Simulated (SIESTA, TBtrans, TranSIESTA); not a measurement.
## Green-function transport: 11 atomic layers of Ge(001), Ge-terminated, between Pt(100) leads (relaxed at zero bias, lead layers held)

A study of how the conductance of 11 atomic layers of Ge(001), Ge-terminated, between Pt(100) leads (relaxed at zero bias, lead layers held) changes with the level of theory. The current runs along the third cell vector; the first and last atoms are layers of the leads.

Calculated with SIESTA 5.4.2, TranSIESTA 5.4.2 and TBtrans 5.4.2; PBE, numerical atomic orbitals (DZP), PseudoDojo norm-conserving files converted to PSML; other levels are named step by step, in the first sound run; inputs show where later runs differ.

This is a report of a sequence of runs, with most program output left out.

### 1. Set-up

The cell holds 37 atoms: 26 Pt and 11 Ge. Its edges and angles: a = 3.970 Å, b = 3.970 Å, c = 42.029 Å, α = 90.0°, β = 90.0°, γ = 90.0°. Regions: left electrode layer, 8 atoms (8 Pt); scattering region, 21 atoms (10 Pt and 11 Ge); right electrode layer, 8 atoms (8 Pt). The structure's axis is c.

### 2. Relaxation with the leads held

Contact distances set the coupling to the leads, so they are relaxed before any transport step; the lead layers are held so that they stay copies of the electrode cell.

File RELAX.fdf:

```
SystemLabel RELAX
NumberOfAtoms 37
NumberOfSpecies 2
%block ChemicalSpeciesLabel
  1 78 Pt
  2 32 Ge
%endblock ChemicalSpeciesLabel
LatticeConstant 1.0 Ang
%block LatticeVectors
  3.970000 0.000000 0.000000
  0.000000 3.970000 0.000000
  0.000000 0.000000 42.028557
%endblock LatticeVectors
AtomicCoordinatesFormat Ang
%block AtomicCoordinatesAndAtomicSpecies
  0.000000 0.000000 0.992500 1
  1.985000 1.985000 0.992500 1
  1.985000 0.000000 2.977500 1
  0.000000 1.985000 2.977500 1
  0.000000 0.000000 4.962500 1
  1.985000 1.985000 4.962500 1
  1.985000 0.000000 6.947500 1
  0.000000 1.985000 6.947500 1
  0.000000 0.000000 8.932500 1
  1.985000 1.985000 8.932500 1
  1.985000 0.000000 10.917500 1
  0.000000 1.985000 10.917500 1
  0.000000 0.000000 12.658010 2
  1.985000 0.000000 14.130764 2
  1.985000 1.985000 15.603517 2
  0.000000 1.985000 17.076271 2
  0.000000 0.000000 18.549025 2
  1.985000 0.000000 20.021779 2
  1.985000 1.985000 21.494532 2
  0.000000 1.985000 22.967286 2
  0.000000 0.000000 24.440040 2
  1.985000 0.000000 25.912794 2
  1.985000 1.985000 27.385547 2
  1.985000 0.000000 29.126057 1
  0.000000 1.985000 29.126057 1
  0.000000 0.000000 31.111057 1
  1.985000 1.985000 31.111057 1
  1.985000 0.000000 33.096057 1
  0.000000 1.985000 33.096057 1
  0.000000 0.000000 35.081057 1
  1.985000 1.985000 35.081057 1
  1.985000 0.000000 37.066057 1
  0.000000 1.985000 37.066057 1
  0.000000 0.000000 39.051057 1
  1.985000 1.985000 39.051057 1
  1.985000 0.000000 41.036057 1
  0.000000 1.985000 41.036057 1
%endblock AtomicCoordinatesAndAtomicSpecies
XC.Functional GGA
XC.Authors PBE
PAO.BasisSize DZP
PAO.EnergyShift 0.01 Ry
PAO.SplitNorm 0.15
Mesh.Cutoff 250 Ry
ElectronicTemperature 800 K
Spin non-polarized
MaxSCFIterations 70
SCF.MustConverge true
SCF.DM.Tolerance 0.001
SCF.H.Tolerance 0.01 eV
SCF.Mixer.Method Pulay
SCF.Mixer.Weight 0.05
SCF.Mixer.History 10
WriteMullikenPop 1
%block kgrid.MonkhorstPack
  5 0 0 0.0
  0 5 0 0.0
  0 0 1 0.0
%endblock kgrid.MonkhorstPack
Diag.ParallelOverK true
MD.TypeOfRun Broyden
MD.Steps 16
MD.MaxForceTol 0.08 eV/Ang
MD.MaxDispl 0.15 Ang
Geometry.Must.Converge false
WriteForces true
WriteMDXmol true
%block Geometry.Constraints
  atom [1 -- 8]
  atom [30 -- 37]
%endblock Geometry.Constraints
```

Command:

```bash
OMP_NUM_THREADS=1 mpirun -n 4 siesta RELAX.fdf > relax.out
```

Run time: 16 min. Hardware: 4 MPI ranks of Arm Neoverse V1, shared host; peak memory 1.4 GiB.

Step by step:

```
step  energy less that of the first step (eV)
   1                                   0.0000
   2                                  -0.1734
   3                                  -0.3507
   4                                  -0.3622
   5                                  -0.3774
```

The atoms that moved most (Å):

```
atom     dx     dy      dz  length
Ge23  0.000  0.000   0.123   0.123
Ge13  0.000  0.000  -0.122   0.122
Pt12  0.000  0.000   0.083   0.083
Pt25  0.000  0.000  -0.081   0.081
Pt24  0.000  0.000   0.064   0.064
Pt11  0.000  0.000  -0.061   0.061
Pt26  0.000  0.000   0.030   0.030
Ge14  0.000  0.000   0.028   0.028
```

Final coordinates:

```xyz
37
Lattice="3.9700 0.0000 0.0000 0.0000 3.9700 0.0000 0.0000 0.0000 42.0286" Properties=species:S:1:pos:R:3 pbc="T T T"
Pt    0.0000    0.0000    0.9925
Pt    1.9850    1.9850    0.9925
Pt    1.9850    0.0000    2.9775
Pt    0.0000    1.9850    2.9775
Pt    0.0000    0.0000    4.9625
Pt    1.9850    1.9850    4.9625
Pt    1.9850    0.0000    6.9475
Pt    0.0000    1.9850    6.9475
Pt    0.0000    0.0000    8.9335
Pt    1.9850    1.9850    8.9094
Pt    1.9850    0.0000   10.8561
Pt    0.0000    1.9850   11.0009
Ge    0.0000    0.0000   12.5363
Ge    1.9850    0.0000   14.1587
Ge    1.9850    1.9850   15.6200
Ge    0.0000    1.9850   17.1011
Ge    0.0000    0.0000   18.5569
Ge    1.9850    0.0000   20.0220
Ge    1.9850    1.9850   21.4869
Ge    0.0000    1.9850   22.9426
Ge    0.0000    0.0000   24.4237
Ge    1.9850    0.0000   25.8855
Ge    1.9850    1.9850   27.5084
Pt    1.9850    0.0000   29.1905
Pt    0.0000    1.9850   29.0447
Pt    0.0000    0.0000   31.1411
Pt    1.9850    1.9850   31.1141
Pt    1.9850    0.0000   33.0930
Pt    0.0000    1.9850   33.1189
Pt    0.0000    0.0000   35.0811
Pt    1.9850    1.9850   35.0811
Pt    1.9850    0.0000   37.0661
Pt    0.0000    1.9850   37.0661
Pt    0.0000    0.0000   39.0511
Pt    1.9850    1.9850   39.0511
Pt    1.9850    0.0000   41.0361
Pt    0.0000    1.9850   41.0361
```

Numbers from this step:

```
free energy                            : -119088.2409 eV
Fermi energy                           : -2.739 eV
orbitals                               : 692
largest force component on a free atom : 0.07164 eV/Å
geometry steps                         : 6
```

The path lists 5 of the run's 6 geometries; the energy of the last one is missing from the table. From the first geometry to the last the energy changes by -0.383 eV.

### 3. One principal layer of the lead

This step: PBE, numerical atomic orbitals (DZP), PseudoDojo norm-conserving files converted to PSML; periodic bulk run (SIESTA 5.4.2).

System of this step: principal layer of the lead. The structure is cubic, space group Fm-3m (No. 225). The conventional cell has a = 3.970 Å, b = 3.970 Å, c = 3.970 Å, α = 90.00°, β = 90.00°, γ = 90.00°. Nearest to Pt lie 12 Pt at 2.81 Å.

First the electrode alone: a periodic run of one principal layer, saved for the self-energies. Its Fermi level is the reference for all that follows.

File ELEC.fdf:

```
SystemLabel ELEC
NumberOfAtoms 8
NumberOfSpecies 2
%block ChemicalSpeciesLabel
  1 78 Pt
  2 32 Ge
%endblock ChemicalSpeciesLabel
LatticeConstant 1.0 Ang
%block LatticeVectors
  3.970000 0.000000 0.000000
  0.000000 3.970000 0.000000
  0.000000 0.000000 7.940000
%endblock LatticeVectors
AtomicCoordinatesFormat Ang
%block AtomicCoordinatesAndAtomicSpecies
  0.000000 0.000000 0.992500 1
  1.985000 1.985000 0.992500 1
  1.985000 0.000000 2.977500 1
  0.000000 1.985000 2.977500 1
  0.000000 0.000000 4.962500 1
  1.985000 1.985000 4.962500 1
  1.985000 0.000000 6.947500 1
  0.000000 1.985000 6.947500 1
%endblock AtomicCoordinatesAndAtomicSpecies
XC.Functional GGA
XC.Authors PBE
PAO.BasisSize DZP
PAO.EnergyShift 0.01 Ry
PAO.SplitNorm 0.15
Mesh.Cutoff 300 Ry
ElectronicTemperature 300 K
Spin non-polarized
MaxSCFIterations 200
SCF.MustConverge true
SCF.DM.Tolerance 0.0001
SCF.H.Tolerance 0.001 eV
SCF.Mixer.Method Pulay
SCF.Mixer.Weight 0.05
SCF.Mixer.History 10
WriteMullikenPop 1
%block kgrid.MonkhorstPack
  8 0 0 0.0
  0 8 0 0.0
  0 0 12 0.0
%endblock kgrid.MonkhorstPack
Diag.ParallelOverK true
TS.HS.Save true
TS.DE.Save true
```

Command:

```bash
OMP_NUM_THREADS=1 mpirun -n 4 siesta ELEC.fdf > dzp.lead.out
```

Elapsed: 25 s, on 4 MPI ranks; peak memory 0.79 GiB.

Numbers from this step:

| Quantity | Value |
| --- | --- |
| free energy | -28419.9113 eV |
| Fermi energy | -2.060 eV |
| orbitals | 152 |
| largest coupling past the next principal layer | 0 eV |

SIESTA lists orbital radii in bohr. The longest on the lead's atoms, 6.39 bohr, is 3.38 Å, so two such orbitals overlap up to 6.77 Å; the nearest atoms of layers two apart are 10.12 Å apart. The projectors of the pseudopotentials let the Hamiltonian reach a little farther than the overlap.

The open system couples each principal layer to its neighbours alone. The stored Hamiltonian has no element past the next layer.

### 4. Self-consistent junction, 0 V

This step: PBE, numerical atomic orbitals (DZP), PseudoDojo norm-conserving files converted to PSML; open system by non-equilibrium Green functions (TranSIESTA 5.4.2).

System of this step: 11 atomic layers of Ge(001), Ge-terminated, between Pt(100) leads as built, then relaxed. The cell holds 37 atoms: 26 Pt and 11 Ge. Its edges and angles: a = 3.970 Å, b = 3.970 Å, c = 42.029 Å, α = 90.0°, β = 90.0°, γ = 90.0°. Regions: left electrode layer, 8 atoms (8 Pt); scattering region, 21 atoms (10 Pt and 11 Ge); right electrode layer, 8 atoms (8 Pt). The structure's axis is c.

The scattering region is made self-consistent with the leads attached; the density comes from a contour in the complex plane, and the charge is free to flow in or out.

File DEV.fdf:

```
SystemLabel DEV
NumberOfAtoms 37
NumberOfSpecies 2
%block ChemicalSpeciesLabel
  1 78 Pt
  2 32 Ge
%endblock ChemicalSpeciesLabel
LatticeConstant 1.0 Ang
%block LatticeVectors
  3.970000 0.000000 0.000000
  0.000000 3.970000 0.000000
  0.000000 0.000000 42.028557
%endblock LatticeVectors
AtomicCoordinatesFormat Ang
%block AtomicCoordinatesAndAtomicSpecies
  0.000000 0.000000 0.992500 1
  1.985000 1.985000 0.992500 1
  1.985000 0.000000 2.977500 1
  0.000000 1.985000 2.977500 1
  0.000000 0.000000 4.962500 1
  1.985000 1.985000 4.962500 1
  1.985000 0.000000 6.947500 1
  0.000000 1.985000 6.947500 1
  0.000000 0.000000 8.933461 1
  1.985000 1.985000 8.909444 1
  1.985000 0.000000 10.856132 1
  -0.000000 1.985000 11.000948 1
  -0.000000 0.000000 12.536268 2
  1.985000 -0.000000 14.158680 2
  1.985000 1.985000 15.620004 2
  0.000000 1.985000 17.101128 2
  -0.000000 -0.000000 18.556920 2
  1.985000 -0.000000 20.021982 2
  1.985000 1.985000 21.486892 2
  0.000000 1.985000 22.942558 2
  0.000000 0.000000 24.423725 2
  1.985000 0.000000 25.885484 2
  1.985000 1.985000 27.508427 2
  1.985000 -0.000000 29.190471 1
  -0.000000 1.985000 29.044745 1
  0.000000 0.000000 31.141149 1
  1.985000 1.985000 31.114132 1
  1.985000 -0.000000 33.092955 1
  -0.000000 1.985000 33.118883 1
  0.000000 0.000000 35.081057 1
  1.985000 1.985000 35.081057 1
  1.985000 0.000000 37.066057 1
  0.000000 1.985000 37.066057 1
  0.000000 0.000000 39.051057 1
  1.985000 1.985000 39.051057 1
  1.985000 0.000000 41.036057 1
  0.000000 1.985000 41.036057 1
%endblock AtomicCoordinatesAndAtomicSpecies
XC.Functional GGA
XC.Authors PBE
PAO.BasisSize DZP
PAO.EnergyShift 0.01 Ry
PAO.SplitNorm 0.15
Mesh.Cutoff 300 Ry
ElectronicTemperature 300 K
Spin non-polarized
MaxSCFIterations 200
SCF.MustConverge true
SCF.DM.Tolerance 0.002
SCF.H.Tolerance 0.03 eV
TS.SCF.DM.Tolerance 0.0001
TS.SCF.H.Tolerance 2.205e-04 Ry
SCF.Mixer.Method Pulay
SCF.Mixer.Weight 0.05
SCF.Mixer.History 10
WriteMullikenPop 1
%block kgrid.MonkhorstPack
  8 0 0 0.0
  0 8 0 0.0
  0 0 2 0.0
%endblock kgrid.MonkhorstPack
%block TS.Elecs
  Left
  Right
%endblock TS.Elecs
%block TS.Elec.Left
  HS ELEC.TSHS
  DM-init bulk
  chemical-potential Left
  semi-inf-direction -A3
  electrode-position 1
  bulk true
  Eta 0.0001 eV
  Out-of-core false
  tbt.Out-of-core false
%endblock TS.Elec.Left
%block TS.Elec.Right
  HS ELEC.TSHS
  DM-init bulk
  chemical-potential Right
  semi-inf-direction +A3
  electrode-position end -1
  bulk true
  Eta 0.0001 eV
  Out-of-core false
  tbt.Out-of-core false
%endblock TS.Elec.Right
%block TS.ChemPots
  Left
  Right
%endblock TS.ChemPots
%block TS.ChemPot.Left
  mu V/2
  contour.eq
    begin
      C-Left
      T-Left
    end
%endblock TS.ChemPot.Left
%block TS.Contour.C-Left
  part circle
  from -120.0 eV + V/2 to -10 kT + V/2
  points 40
  method g-legendre
%endblock TS.Contour.C-Left
%block TS.Contour.T-Left
  part tail
  from prev to inf
  points 10
  method g-fermi
%endblock TS.Contour.T-Left
%block TS.ChemPot.Right
  mu -V/2
  contour.eq
    begin
      C-Right
      T-Right
    end
%endblock TS.ChemPot.Right
%block TS.Contour.C-Right
  part circle
  from -120.0 eV - V/2 to -10 kT - V/2
  points 40
  method g-legendre
%endblock TS.Contour.C-Right
%block TS.Contour.T-Right
  part tail
  from prev to inf
  points 10
  method g-fermi
%endblock TS.Contour.T-Right
TS.Elecs.Neglect.Principal true
TS.Contours.Eq.Pole 2.5 eV
%block TS.Contours.nEq
  neq
%endblock TS.Contours.nEq
%block TS.Contour.nEq.neq
  part line
  from -|V|/2 - 5 kT to |V|/2 + 5 kT
  delta 0.02 eV
  method mid-rule
%endblock TS.Contour.nEq.neq
Diag.ParallelOverK true
SaveElectrostaticPotential true
DM.UseSaveDM true
SolutionMethod transiesta
TS.Voltage 0 eV
TS.SCF.dQ.Converge false
TS.Contours.nEq.Eta 0.005 eV
```

Command:

```bash
OMP_NUM_THREADS=1 mpirun -n 4 siesta DEV.fdf > dzp.scf0.out
```

It took 45 min on 4 MPI ranks; peak memory 1.6 GiB.

Numbers from this step:

```yaml
orbitals: 692
excess_charge_of_the_open_region: 0.00637 e
```

The open region is not held to a fixed charge; it ends 0.0064 electron over neutrality, which is small.

### 5. T(E) at 0 V

This step: PBE, numerical atomic orbitals (DZP), PseudoDojo norm-conserving files converted to PSML; open system by non-equilibrium Green functions (TBtrans 5.4.2).

With the Hamiltonian fixed, the transmission follows on an energy grid along the real axis; no further self-consistency is needed.

File TBT.fdf:

```
TS.Voltage 0 eV
%block TBT.k
  14 0 0 0.0
  0 14 0 0.0
  0 0 1 0.0
%endblock TBT.k
%block TBT.Contour.line
  from -0.62 eV to 0.62 eV
  delta 0.04 eV
  method mid-rule
%endblock TBT.Contour.line
TBT.T.Bulk true
TBT.DOS.Gf true
TBT.T.Eig 0
TBT.Elecs.Eta 0.0001 eV
%include DEV.fdf
```

Command:

```bash
OMP_NUM_THREADS=1 mpirun -n 4 tbtrans TBT.fdf > dzp.tbt0.out
```

Elapsed: 5.5 min, on 4 MPI ranks; peak memory 0.24 GiB.

Numbers from this step:

| Item | Value |
| --- | --- |
| transmission at the Fermi level | 0.1484 |
| open channels of the lead | 4.118 |
| conductance | 0.1524 G₀ |
| conductance per area | 7.49e13 S/m² |

One spin. The transmission by energy, zero at the Fermi level:

```
energy (eV)  transmission
     -0.600         0.192
     -0.560         0.193
     -0.520         0.214
     -0.480         0.203
     -0.440         0.179
     -0.400         0.168
     -0.360         0.168
     -0.320         0.205
     -0.280         0.204
     -0.240         0.201
     -0.200         0.190
     -0.160         0.183
     -0.120         0.191
     -0.080         0.187
     -0.040         0.172
      0.000         0.148
      0.040         0.129
      0.080         0.145
      0.120         0.132
      0.160         0.142
      0.200         0.141
      0.240         0.119
      0.280         0.106
      0.320        0.0989
      0.360        0.0819
      0.400        0.0998
      0.440        0.0857
      0.480        0.0964
      0.520         0.110
      0.560         0.114
      0.600         0.136
```

At the mean Fermi level; k in fractions of b1, b2. Transmission by k, the first 40 of 100 rows:

```
      k1       k2    weight         t
 -0.4286        0    0.0102    0.2259
 -0.3571        0    0.0102    0.1953
 -0.2857        0    0.0102    0.3223
 -0.2143        0    0.0102     0.294
 -0.1429        0    0.0102    0.2695
-0.07143        0    0.0102     1.342
       0        0  0.005102    0.8127
     0.5        0  0.005102    0.2971
 -0.4286  0.07143    0.0102    0.1704
 -0.3571  0.07143    0.0102    0.1396
 -0.2857  0.07143    0.0102    0.2609
 -0.2143  0.07143    0.0102    0.5139
 -0.1429  0.07143    0.0102    0.4546
-0.07143  0.07143    0.0102   0.03073
       0  0.07143    0.0102     1.348
 0.07143  0.07143    0.0102   0.03073
  0.1429  0.07143    0.0102    0.4546
  0.2143  0.07143    0.0102    0.5139
  0.2857  0.07143    0.0102    0.2609
  0.3571  0.07143    0.0102    0.1396
  0.4286  0.07143    0.0102    0.1704
     0.5  0.07143    0.0102    0.2997
 -0.4286   0.1429    0.0102   0.01453
 -0.3571   0.1429    0.0102  0.004865
 -0.2857   0.1429    0.0102    0.0189
 -0.2143   0.1429    0.0102    0.1243
 -0.1429   0.1429    0.0102    0.4879
-0.07143   0.1429    0.0102    0.4387
       0   0.1429    0.0102    0.2685
 0.07143   0.1429    0.0102    0.4387
  0.1429   0.1429    0.0102    0.4879
  0.2143   0.1429    0.0102    0.1243
  0.2857   0.1429    0.0102    0.0189
  0.3571   0.1429    0.0102  0.004865
  0.4286   0.1429    0.0102   0.01453
     0.5   0.1429    0.0102   0.02136
 -0.4286   0.2143    0.0102   3.08e-5
 -0.3571   0.2143    0.0102  0.001496
 -0.2857   0.2143    0.0102   0.00654
 -0.2143   0.2143    0.0102   0.01192
```

Mulliken DOS an atom, one spin over height of the atomic layer and energy from the Fermi level.

Ten even steps from '0' (0.03 states/eV) to '9' (1.35 states/eV), each cell a mean:
```
1100000000000111
1100000000000111
1100000000000111
1100000000000121
2100000000000121
2200000000000223
3100000000000123
4100000000000134
5200000000000257
5300000000000358
6200000000000257
7301000000010368
7301000000010369
7401000000010379
8401000000010479
7401000000010467
7401000000010466
6301000000010355
6301000000010355
6403123232130455
6401000000010465
6301000000010365
```
Columns: height of the atomic layer (Å) from 8.92 to 33.1 (not evenly spaced); rows upwards: energy from the Fermi level (eV) from -0.6 to 0.6.

One spin. The open channels of the lead by energy, zero at the Fermi level:

energy (eV), open channels of the lead and a bar from the least value:
```
   -0.600       4.26 #######################
   -0.560       4.46 #########################
   -0.520       4.26 #######################
   -0.480       4.26 #######################
   -0.440       4.26 #######################
   -0.400       4.26 #######################
   -0.360       4.38 ########################
   -0.320       4.53 ##########################
   -0.280       4.67 ###########################
   -0.240       4.79 ############################
   -0.200       5.02 ##############################
   -0.160       4.99 ##############################
   -0.120       4.89 #############################
   -0.080       4.75 ############################
   -0.040       4.44 #########################
    0.000       4.12 ######################
    0.040       3.74 ###################
    0.080       3.53 #################
    0.120       3.07 #############
    0.160       2.80 ###########
    0.200       2.47 ########
    0.240       2.45 ########
    0.280       2.37 #######
    0.320       2.37 #######
    0.360       1.88 ###
    0.400       1.86 ##
    0.440       1.87 ###
    0.480       1.58 
    0.520       1.58 
    0.560       1.58 
    0.600       1.62
```

One spin; device region. The density of states, device by energy, zero at the Fermi level; read off at these points:

```
energy (eV)  density of states, device (states/eV)
     -0.600                                   8.19
     -0.560                                   8.50
     -0.480                                   12.4
     -0.440                                   7.96
     -0.360                                   8.45
     -0.320                                   9.49
     -0.240                                   9.56
     -0.200                                   11.2
     -0.160                                   10.4
     -0.080                                   10.1
     -0.040                                   9.27
      0.000                                   8.37
      0.040                                   7.78
      0.080                                   8.66
      0.160                                   7.10
      0.200                                   4.87
      0.240                                   4.71
      0.320                                   5.40
      0.360                                   3.09
      0.440                                   3.60
      0.480                                   3.05
      0.560                                   4.33
      0.600                                   2.63
```

The conductance is 0.152 G0. By hand: With G0 = 2e²/h = 77.48 µS, G = 0.152 × 77.48 µS = 11.8 µS, a resistance of 84.7 kΩ a cell. Per area that is a resistance of 0.0134 Ω µm².

### 6. Self-consistent junction, 0 V, case periodic cell

This step: PBE, numerical atomic orbitals (DZP), PseudoDojo norm-conserving files converted to PSML; periodic run of the junction (SIESTA 5.4.2).

Changed here: periodic cell. A periodic run needs no contour and no self-energies in its cycle; at zero bias it agrees with the open one where the leads screen well.

Edit DEV.fdf of step 4 so:

```diff
@@ -63,6 +63,4 @@
 SCF.MustConverge true
-SCF.DM.Tolerance 0.002
-SCF.H.Tolerance 0.03 eV
-TS.SCF.DM.Tolerance 0.0001
-TS.SCF.H.Tolerance 2.205e-04 Ry
+SCF.DM.Tolerance 0.0001
+SCF.H.Tolerance 0.001 eV
 SCF.Mixer.Method Pulay
@@ -160,5 +158,3 @@
 DM.UseSaveDM true
-SolutionMethod transiesta
-TS.Voltage 0 eV
-TS.SCF.dQ.Converge false
-TS.Contours.nEq.Eta 0.005 eV
+SolutionMethod diagon
+TS.HS.Save true
```

Command:

```bash
OMP_NUM_THREADS=1 mpirun -n 4 siesta DEV.fdf > periodic.scf0.out
```

The job ended after 19 min (4 MPI ranks; peak memory 1.6 GiB).

Counted from each run's Fermi level, the end layer's on-site energies lie 0.0021 eV from those of the bulk electrode, a small step on average.

(Part 1 of 2 ends here.)

[Logs are printed without paths, hosts, clocks, repeated set-up lines and the standing remarks that a program may print on its own settings, such as how far it seeks lower states.]

[Hosts, paths, dates, database ids (printed as entryN), source tags and the programs' standing remarks are cut or masked in the printed files.]
